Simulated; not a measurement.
# Random alloy of the zinc-blende GaP-InP line, x = 0.5 (64 atoms), relaxed: mesh and functional compared

Which bonds does the relaxation leave, and how do the Kohn-Sham gap, forces and pressure change with k-mesh and functional?

Calculated with an electronic-structure code: Kohn-Sham DFT, PBE, PAW (set soft_2), plane waves; cutoff 420 eV, Γ point, fermi-dirac smearing of 0.025 eV.

**The cell**

The cell holds 64 atoms: 16 In, 32 P and 16 Ga. Its edges and angles: a = 11.470 Å, b = 11.470 Å, c = 11.470 Å, α = 90.0°, β = 90.0°, γ = 90.0°. It derives from GaP (zinc-blende GaP-InP) and InP, repeated 2×2×2. Zinc-blende GaP-InP: 64 atoms, 16 of 32 Ga sites given to In at random, cell and internal coordinates interpolated linearly between the end members (Vegard's rule); not relaxed, displaced by a Gaussian of 0.02 Å. Lattice constants are starting values near those of PBE.

Cell and atoms were relaxed with PBE. The walk converged after 4 steps by the program's count, with a largest force component of 0.0103 eV/Å; it began at an r.m.s. force component of 0.60 eV/Å. The edges went from 11.470, 11.470, 11.470 to 11.475, 11.477, 11.465 Å, and the volume from 23.578 to 23.592 Å³ an atom (+0.1 %).

The input of the reference single point:

```yaml
crystal:
  lattice:
    - [11.47512, 0.00149, -0.0011]
    - [0.00149, 11.47684, -0.00063]
    - [-0.0011, -0.00063, 11.46492]
  atoms:
    - { symbol: In, position: [0.00656, 0.00459, 0.00255] }
    - { symbol: P, position: [0.13083, 0.13436, 0.13583] }
    - { symbol: Ga, position: [0.00296, 0.25445, 0.25384] }
    - { symbol: P, position: [0.11935, 0.36668, 0.38458] }
    [... 58 atom lines left out ...]
    - { symbol: In, position: [0.75264, 0.74589, 0.49819] }
    - { symbol: P, position: [0.87723, 0.87545, 0.6247] }
kpoints:
  mp_grid: { grid: [1, 1, 1] }
hamiltonian:
  xc: pbe
scf:
  occupations: { method: fermi_dirac, width: 0.025 }
output:
  forces: true
  stress: true
  populations: true
  dos:
    method: { smearing: { sigma: 0.08 } }
    de: 0.05
    projected: { site_lists: { Ga: [Ga], In: [In], P: [P] } }
  eigenvalues: true
  write_density: true
  write_potential: true
  volumetric_format: npy
```

**Bonds after relaxation**

Bonds by pair of elements; cutoffs follow the first minimum of g(r), held within bounds set by covalent radii, and pairs that aren't listed don't count as bonded:

```
pair A-B  cutoff (Å)  bonds  mean length (Å)  spread (Å)  shortest (Å)  B about A  A about B
    P-Ga        2.83     64             2.41       0.021          2.37          2          4
    P-In        2.98     64             2.56       0.015          2.52          2          4
```

How many atoms have how many bonded neighbours:

```
element  mean   4
     Ga     4  16
     In     4  16
      P     4  32
```

**Levels of theory**

Single points at the relaxed geometry:

| functional | k-mesh | Kohn-Sham gap (eV) | pressure (GPa) | r.m.s. force component (eV/Å) | SCF cycles | time |
| --- | --- | --- | --- | --- | --- | --- |
| PBE | 1×1×1 | 0.790 | 0.00 | 0.003 | 8 | 24 s |
| PBE | 2×2×2 | 0.805 | -0.17 | 0.009 | 8 | 4.1 min |
| HSE06 | 1×1×1 | 1.668 | -1.88 | 0.024 | 24 | 7.8 min |
| r2SCAN | 1×1×1 | 1.234 | -2.00 | 0.013 | 9 | 67 s |
| PBEsol | 1×1×1 | 0.704 | -2.68 | 0.008 | 8 | 25 s |

The gap is that between the highest filled and lowest empty Kohn-Sham level on the run's k-points. Cutoffs: 420 eV for PBE, HSE06 and PBEsol; 500 eV for r2SCAN. Times come from shared hosts and are rough.

**Findings**

The Kohn-Sham gap is 0.79 eV with PBE on the 1×1×1 mesh and 0.81 eV on 2×2×2. On the 1×1×1 mesh HSE06 changes the gap by +0.88 eV against PBE. Carrying that shift over to the 2×2×2 mesh gives 0.81 + 0.88 = 1.68 eV, an estimate that takes the shift to be alike at all k-points. On the reference's mesh the gap changes with r2SCAN by +0.44 eV and PBEsol by -0.09 eV. Against the reference the pressure changes with HSE06 by -1.9 GPa, r2SCAN by -2.0 GPa and PBEsol by -2.7 GPa; a negative change means a smaller volume than PBE would take. The denser mesh moves the energy by -65.6 meV/atom and the pressure by -0.17 GPa, so the reference mesh, on which the relaxation ran, isn't converged.

Limits: All single points share the geometry relaxed with PBE. One random arrangement of the atoms on their sites. In some runs the program notes that it cut back its work space to fit the memory limit, the exchange threshold is loose for the stress and the SCF threshold is loose for the stress.

Measured cost of this study's runs, whether or not they are used above (InGaP2, 64 atoms), all on 4 threads of Arm Neoverse V1, shared host:

| run | level | k-mesh | cutoff | wall time |
| --- | --- | --- | --- | --- |
| SCF | PBE | 1×1×1 | 420 eV | 14 s |
| cell relaxation | PBE | 1×1×1 | 420 eV | 65 s |
| SCF and DOS | PBE | 1×1×1 | 420 eV | 24 s |
| SCF and DOS | PBE | 2×2×2 | 420 eV | 4.1 min |
| SCF and DOS | HSE06 | 1×1×1 | 420 eV | 7.8 min |
| SCF and DOS | r2SCAN | 1×1×1 | 500 eV | 67 s |
| SCF and DOS | PBEsol | 1×1×1 | 420 eV | 25 s |

[Logs are printed without paths, hosts, clocks, repeated set-up lines and the standing remarks that a program may print on its own settings, such as how far it seeks lower states.]

[Hosts, paths, dates, database ids (printed as entryN), source tags and the programs' standing remarks are cut or masked in the printed files.]
